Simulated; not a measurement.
# NH3 on Pd(100), bridge start, 2x2 cell: work function, bands and core levels, part 4 of 4

Wanted: core-level shifts and unfolded surface bands for NH3 on Pd(100), bridge start, 2x2 cell. Spin–orbit coupling is left out of the bands throughout.

DFT, PBE, plane-wave PAW, scalar-relativistic; PAW set soft_1.

So far, work function, upper face (eV): step 2 (the clean face) 5.08; step 3 (relaxing the atoms) 2.65; step 4 (bands by layer) 2.65.

## Step 6: Z+1 stand-in on atom 7

System of this step: AgH3Pd19N. The cell holds 24 atoms: 3 H, 1 N, 19 Pd and 1 Ag. Cell: a = 5.572 Å, b = 5.572 Å, c = 24.910 Å, α = 90.0°, β = 90.0°, γ = 90.0°. It derives from Pd. Regions: ad, 4 atoms (3 H and 1 N); L1, 4 atoms (3 Pd and 1 Ag); L2, 4 atoms (4 Pd); L3, 4 atoms (4 Pd); rest, 8 atoms (8 Pd). Vacuum lies along c.

The same swap on atom 7.

Input file input.yaml:

```yaml
crystal:
  lattice:
    - [5.5720014357, 0.0, 0.0]
    - [0.0, 5.5720014357, 0.0]
    - [0.0, 0.0, 24.91]
  atoms:
    - { symbol: H, position: [0.6579977279, 5.2683e-05, 0.721997034] }
    - { symbol: H, position: [0.397899353, 0.1501687417, 0.7194957832] }
    - { symbol: H, position: [0.3979653429, 0.8498233483, 0.7194992258] }
    - { symbol: "N", position: [0.4871874458, 1.20074e-05, 0.7071443568] }
    - { symbol: Pd, position: [0.0002415945, -1.91e-08, 0.6151996579] }
    - { symbol: Pd, position: [0.5014669696, -1.7319e-06, 0.6204764429] }
    - { symbol: Ag, position: [0.000298148, 0.4999997555, 0.6171523023] }
    - { symbol: Pd, position: [0.5000305599, 0.4999995971, 0.6152155987] }
    - { symbol: Pd, position: [0.2509132056, 0.2492135525, 0.5381386335] }
    - { symbol: Pd, position: [0.7491420589, 0.2490483685, 0.5381400138] }
    - { symbol: Pd, position: [0.2509132834, 0.7507862976, 0.5381386258] }
    - { symbol: Pd, position: [0.7491418591, 0.7509515978, 0.5381400138] }
    - { symbol: Pd, position: [0.0, 0.0, 0.459253312] }
    - { symbol: Pd, position: [0.5, 0.0, 0.459253312] }
    - { symbol: Pd, position: [0.0, 0.5, 0.459253312] }
    - { symbol: Pd, position: [0.5, 0.5, 0.459253312] }
    - { symbol: Pd, position: [0.25, 0.25, 0.380168607] }
    - { symbol: Pd, position: [0.75, 0.25, 0.380168607] }
    - { symbol: Pd, position: [0.25, 0.75, 0.380168607] }
    - { symbol: Pd, position: [0.75, 0.75, 0.380168607] }
    - { symbol: Pd, position: [0.0, 0.0, 0.301083902] }
    - { symbol: Pd, position: [0.5, 0.0, 0.301083902] }
    - { symbol: Pd, position: [0.0, 0.5, 0.301083902] }
    - { symbol: Pd, position: [0.5, 0.5, 0.301083902] }
kpoints:
  mp_grid: { grid: [8, 8, 1] }
scf:
  occupations: { method: fermi_dirac, width: 0.05 }
  n_extra_bands: 20
hamiltonian:
  xc: pbe
  pseudopotentials: { kind: paw, paw: { folder: soft_1 } }
output:
  forces: true
  write_potential: true
  volumetric_format: []
efield:
  axis: 3
  dipole_correction: true
```

On the command line:

```
dft run input.yaml --threads 8 --pin off --max-ram 40960MiB --backend cuda --events-out ev --progress --plain --runs-dir out
```

Numbers of over 12 decimals in the logs are rounded to 6 here.

Log:

```text
[...]
Crystal: 24 atoms, lattice volume = 773.386 Å³
Basis set: ecut = 420 eV, 15135 PW (Γ), exchange–correlation on 80×80×360 points (8 copies of the dense FFT grid, shifted against one another)
Bands: 205, of which v1, the nominal top of the filled ones, is band 185 counted from 1 (184 counted from 0)
Symmetry: 1 space group operations
[...]
k-points: 34 of 64 (time reversal used)
[...]
SCF iter   1: F=—  HF=-140524.947776 eV  |F-HF|=—  |Δ(HF+E_count)|=         —  Δρ=1.06e-1  dr2=1.31e2  ethr=3.10e-3  p=-0.000 e·Å  D=-5.33e-7 V/Å  ΔV_dip=0.00 eV  dr2_dipole=2.29e0  V_vac-E_F(+/−)=2.68/2.68 eV  ⟨swp⟩=6.4  Hψ=24704  notcnv=0  defer=18
[...]
SCF iter   4: F=—  HF=-140503.669354 eV  |F-HF|=—  |Δ(HF+E_count)|=   1.99e-1  Δρ=5.69e-3  dr2=1.69e0  ethr=9.91e-4  p=0.417 e·Å  D=9.76e-2 V/Å  ΔV_dip=-2.43 eV  dr2_dipole=1.73e-2  V_vac-E_F(+/−)=2.40/4.83 eV  ⟨swp⟩=2.8  Hψ=12415  notcnv=0  defer=237
[...]
SCF 1 converged in 15 iterations: F = -140503.591856 eV  dr2 = 6.31e-8
[...]
SCF converged after 15 iterations
[...]
```

Wall time 5.7 s (1 × NVIDIA GB200 with 8 threads of Arm Neoverse V2, shared host); peak memory 1.7 GiB.

Numbers from this step:

```
free energy             : -140503.5919 eV
energy at zero smearing : -140503.4129 eV
smearing term TS        : 0.3578 eV
Fermi energy            : 5.349 eV
```

## Step 7: Z+1 stand-in on atom 13

System of this step: AgH3Pd19N. The cell holds 24 atoms: 3 H, 1 N, 19 Pd and 1 Ag. Its edges and angles: a = 5.572 Å, b = 5.572 Å, c = 24.910 Å, α = 90.0°, β = 90.0°, γ = 90.0°. It derives from Pd. Regions: ad, 4 atoms (3 H and 1 N); L1, 4 atoms (4 Pd); L2, 4 atoms (4 Pd); L3, 4 atoms (1 Ag and 3 Pd); rest, 8 atoms (8 Pd). Vacuum lies along c.

The same swap on atom 13.

input.yaml: that of step 6 with these lines changed.

```diff
@@ -12,3 +12,3 @@
     - { symbol: Pd, position: [0.5014669696, -1.7319e-06, 0.6204764429] }
-    - { symbol: Ag, position: [0.000298148, 0.4999997555, 0.6171523023] }
+    - { symbol: Pd, position: [0.000298148, 0.4999997555, 0.6171523023] }
     - { symbol: Pd, position: [0.5000305599, 0.4999995971, 0.6152155987] }
@@ -18,3 +18,3 @@
     - { symbol: Pd, position: [0.7491418591, 0.7509515978, 0.5381400138] }
-    - { symbol: Pd, position: [0.0, 0.0, 0.459253312] }
+    - { symbol: Ag, position: [0.0, 0.0, 0.459253312] }
     - { symbol: Pd, position: [0.5, 0.0, 0.459253312] }
```

Log:

```text
[...]
Crystal: 24 atoms, lattice volume = 773.386 Å³
Basis set: ecut = 420 eV, 15135 PW (Γ), exchange–correlation on 80×80×360 points (8 copies of the dense FFT grid, shifted against one another)
Bands: 205, of which v1, the nominal top of the filled ones, is band 185 counted from 1 (184 counted from 0)
Symmetry: 1 space group operations
[...]
k-points: 34 of 64 (time reversal used)
[...]
SCF iter   1: F=—  HF=-140524.449526 eV  |F-HF|=—  |Δ(HF+E_count)|=         —  Δρ=1.05e-1  dr2=1.09e2  ethr=3.10e-3  p=-0.000 e·Å  D=-5.42e-7 V/Å  ΔV_dip=0.00 eV  dr2_dipole=4.43e-2  V_vac-E_F(+/−)=2.74/2.74 eV  ⟨swp⟩=6.3  Hψ=24774  notcnv=0  defer=15
[...]
SCF iter   4: F=—  HF=-140503.343990 eV  |F-HF|=—  |Δ(HF+E_count)|=   3.86e-2  Δρ=4.52e-3  dr2=9.81e-1  ethr=4.48e-4  p=0.409 e·Å  D=9.57e-2 V/Å  ΔV_dip=-2.38 eV  dr2_dipole=3.13e-3  V_vac-E_F(+/−)=2.52/4.91 eV  ⟨swp⟩=3.1  Hψ=12424  notcnv=0  defer=256
[...]
SCF 1 converged in 16 iterations: F = -140503.284773 eV  dr2 = 3.55e-8
[...]
SCF converged after 16 iterations
[...]
```

The job ended after 6.5 s (1 × NVIDIA GB200 with 8 threads; peak memory 1.7 GiB).

Numbers from this step:

| Quantity | Value |
| --- | --- |
| free energy | -140503.2848 eV |
| energy at zero smearing | -140503.1177 eV |
| smearing term TS | 0.3341 eV |
| Fermi energy | 5.296 eV |

## Step 8: Shifts from the Z+1 runs

An atom with a screened core hole acts like the next element, so the difference of two such total energies is the shift between the two sites; positive is more bound. Shifts count from the last listed atom of each element.

| atom | region | replaced by | shell meant | free energy (eV) | shift (eV) |
| --- | --- | --- | --- | --- | --- |
| Pd6 | layer 1 | Ag | 3d | -140503.251 | +0.03 |
| Pd7 | layer 1 | Ag | 3d | -140503.592 | -0.31 |
| Pd13 | layer 3 | Ag | 3d | -140503.285 | +0.00 |

The stand-in's nearest image is 5.6 Å away. The method gives no absolute levels and the same shift for every shell of an atom.

## Step 9: Constant-energy maps

System of this step: H3Pd20N. The cell holds 24 atoms: 3 H, 1 N and 20 Pd. Cell: a = 5.572 Å, b = 5.572 Å, c = 24.910 Å, α = 90.0°, β = 90.0°, γ = 90.0°. It derives from Pd. How the cell was made: adsorbate; added: NH3; site: bridge; coverage 0.25 monolayer; cell: 2x2; on one face. Regions: ad, 4 atoms (3 H and 1 N); L1, 4 atoms (4 Pd); L2, 4 atoms (4 Pd); L3, 4 atoms (4 Pd); rest, 8 atoms (8 Pd). Vacuum lies along c.

Analysers record intensity over the zone at fixed energy, so the same weights are taken on a square grid of wave vectors.

input.yaml: that of step 7 with these lines changed.

```diff
@@ -18,3 +18,3 @@
     - { symbol: Pd, position: [0.7491418591, 0.7509515978, 0.5381400138] }
-    - { symbol: Ag, position: [0.0, 0.0, 0.459253312] }
+    - { symbol: Pd, position: [0.0, 0.0, 0.459253312] }
     - { symbol: Pd, position: [0.5, 0.0, 0.459253312] }
@@ -34,3 +34,3 @@
   occupations: { method: fermi_dirac, width: 0.05 }
-  n_extra_bands: 20
+  n_extra_bands: 23
 hamiltonian:
@@ -42,2 +42,19 @@
   volumetric_format: []
+  eigenstates:
+    kpoints:
+      - [-0.2397626, -0.2397626, 0.0]
+      - [-0.0847922, -0.2397626, 0.0]
+      - [0.070178, -0.2397626, 0.0]
+      - [0.2251484, -0.2397626, 0.0]
+      - [0.3801188, -0.2397626, 0.0]
+      - [-0.464911, -0.2397626, 0.0]
+      # [... 137 more points ...]
+      - [-0.1549704, 0.0, 0.0]
+      - [0.0, 0.0, 0.0]
+    e_range: [-3.0, 1.5]
+    unfold:
+      supercell_matrix: [[2, 0, 0], [0, 2, 0], [0, 0, 1]]
+      layers:
+        axis: 3
+        edges: [0.140506, 0.422119, 0.422219, 0.576576, 0.576676, 0.882573]
 efield:
```

Log:

```text
[...]
Crystal: 24 atoms, lattice volume = 773.386 Å³
Basis set: ecut = 420 eV, 15135 PW (Γ), exchange–correlation on 80×80×360 points (8 copies of the dense FFT grid, shifted against one another)
Bands: 207, of which v1, the nominal top of the filled ones, is band 184 counted from 1 (183 counted from 0)
Symmetry: 1 space group operations
[...]
k-points: 34 of 64 (time reversal used)
[...]
SCF iter   1: F=—  HF=-139907.063358 eV  |F-HF|=—  |Δ(HF+E_count)|=         —  Δρ=1.06e-1  dr2=1.19e2  ethr=3.10e-3  p=-0.000 e·Å  D=-2.76e-7 V/Å  ΔV_dip=0.00 eV  dr2_dipole=6.07e-2  V_vac-E_F(+/−)=2.64/2.64 eV  ⟨swp⟩=6.2  Hψ=24888  notcnv=0  defer=58
[...]
SCF iter   6: F=—  HF=-139885.608517 eV  |F-HF|=—  |Δ(HF+E_count)|=   1.20e-2  Δρ=1.08e-3  dr2=1.98e-2  ethr=5.70e-5  p=0.426 e·Å  D=9.96e-2 V/Å  ΔV_dip=-2.48 eV  dr2_dipole=8.93e-5  V_vac-E_F(+/−)=2.63/5.12 eV  ⟨swp⟩=2.3  Hψ=9799  notcnv=0  defer=325
[...]
SCF 1 converged in 15 iterations: F = -139885.611872 eV  dr2 = 3.26e-8
[...]
SCF converged after 15 iterations
[...]
```

Run time: 20 s. Hardware: 1 × NVIDIA GB200 with 8 threads; peak memory 9 GiB.

Numbers from this step:

```yaml
free_energy: -139885.6119 eV
energy_at_zero_smearing: -139885.4273 eV
smearing_term_ts: 0.3692 eV
fermi_energy: 5.304 eV
```

A(k, E = +0.00 eV), top over kx and ky. Zero: Fermi level; centre [0, 0, 0]; axes [1, 0, 0], [0, 1, 0].

Ten even steps from '0' (0.48 eV⁻¹) to '9' (1.71 eV⁻¹):
```
66681202820218666
61155541214555116
61155541214555116
85591301910319558
15513022522031551
25530013631003552
04402102520120440
21112324542321112
82295655955659228
21112324542321112
04402102520120440
25530013631003552
15513022522031551
85591301910319558
61155541214555116
61155541214555116
66681202820218666
```
Columns: kx (Å⁻¹) from -1.40 to 1.40; rows upwards: ky (Å⁻¹) from -1.40 to 1.40.

A(k, E = -0.50 eV), top over kx and ky. Zero: Fermi level; centre [0, 0, 0]; axes [1, 0, 0], [0, 1, 0].

Ten even steps from '_' (0.71 eV⁻¹) to '@' (2.33 eV⁻¹):
```
==%%%%++______..++..______++%%%%==
%%----%%__....==++==....__%%----%%
%%----%%__....======....__%%----%%
++%%%%++______..++..______++%%%%++
________::......==......::________
__....__..::__..==..__::..__....__
__....__..__**@@--@@**__..__....__
..====......@@++++++@@......====..
++++==++====--++##++--====++==++++
..====......@@++++++@@......====..
__....__..__**@@--@@**__..__....__
__....__..::__..==..__::..__....__
________::......==......::________
++%%%%++______..++..______++%%%%++
%%----%%__....======....__%%----%%
%%----%%__....==++==....__%%----%%
==%%%%++______..++..______++%%%%==
```
Columns: kx (Å⁻¹) from -1.40 to 1.40; rows upwards: ky (Å⁻¹) from -1.40 to 1.40.

Levels are drawn here with a half width of 0.1 eV, so heights of A(k,E) don't compare between steps with other widths.

In the map at +0.00 eV the intensity peaks 0.00 Å⁻¹ from the map's centre (the map runs past the first zone), and 93 % of the points pass 30 % of that peak; the grid step of 0.17 Å⁻¹ is coarse against sharp contours.

## Step 10: Results

```yaml
work_function: 2.65 eV (other face 5.09 eV)
change_from_the_clean_face: -2.43 eV
pd_4d_centre_of_the_filled_part_above_minus_10_ev_from_the_plotted_curve_layer_1: -2.04 eV
pd_4d_centre_of_the_filled_part_above_minus_10_ev_from_the_plotted_curve_layer_3: -2.51 eV
pd_core_shifts_among_the_listed_atoms_from_the_last_listed_one: -0.31 to +0.03 eV
```

**Reading.** The Fermi level of NH3 on Pd(100), bridge start, 2x2 cell lies 2.65 eV (other face 5.09 eV) below the vacuum, a change of -2.43 eV from the clean face. Only the strongest levels a point were stored, too few to count surface states. The group slid 1.3 Å sideways from its starting site. After relaxation N4 stands 2.25 Å above the top layer, bonded to 1 Pd atom at 2.16 Å. The bare lower face differs from the lower face of the clean 1×1 slab by 0.01 eV, a measure of the error from mesh and slab. Core shifts by the Z+1 route: Pd -0.31 to +0.03 eV. Among the sites run, the most bound Pd 3d level is that of Pd6 (layer 1), bonded to 8 Pd and 1 N; the least bound, 0.34 eV shallower, that of Pd7 (layer 1), bonded to 8 Pd. At 21.2 eV the valence spectrum has its highest listed peaks within 10.8 eV at 0.3 eV (Pd 4d), 0.8 eV (Pd 4d), 2.4 eV (Pd 4d) and 3.9 eV (Pd 4d). At 1486.7 eV the valence spectrum has its highest listed peaks within 13 eV at 0.3 eV (Pd 4d), 0.8 eV (Pd 4d), 2.4 eV (Pd 4d) and 3.9 eV (Pd 4d). The shell named is the one with most of the intensity, cross sections included, not always the one with most states there. The run has no spin polarisation and ends without a clear gap; magnetic or distorted states weren't searched for. Spin–orbit coupling is left out, which matters for the heavy atoms here. The slab's own atoms span 8.0 Å, so bulk bands appear as a few quantum-well levels, and states of the two faces can mix.

[Logs are printed without paths, hosts, clocks, repeated set-up lines and the standing remarks that a program may print on its own settings, such as how far it seeks lower states.]

[Hosts, paths, dates, database ids (printed as entryN), source tags and the programs' standing remarks are cut or masked in the printed files.]

[Maps of the electrostatic potential energy from the program leave out the sawtooth potential of an applied field or a dipole correction, so their vacuum need not be flat; work functions include it.]
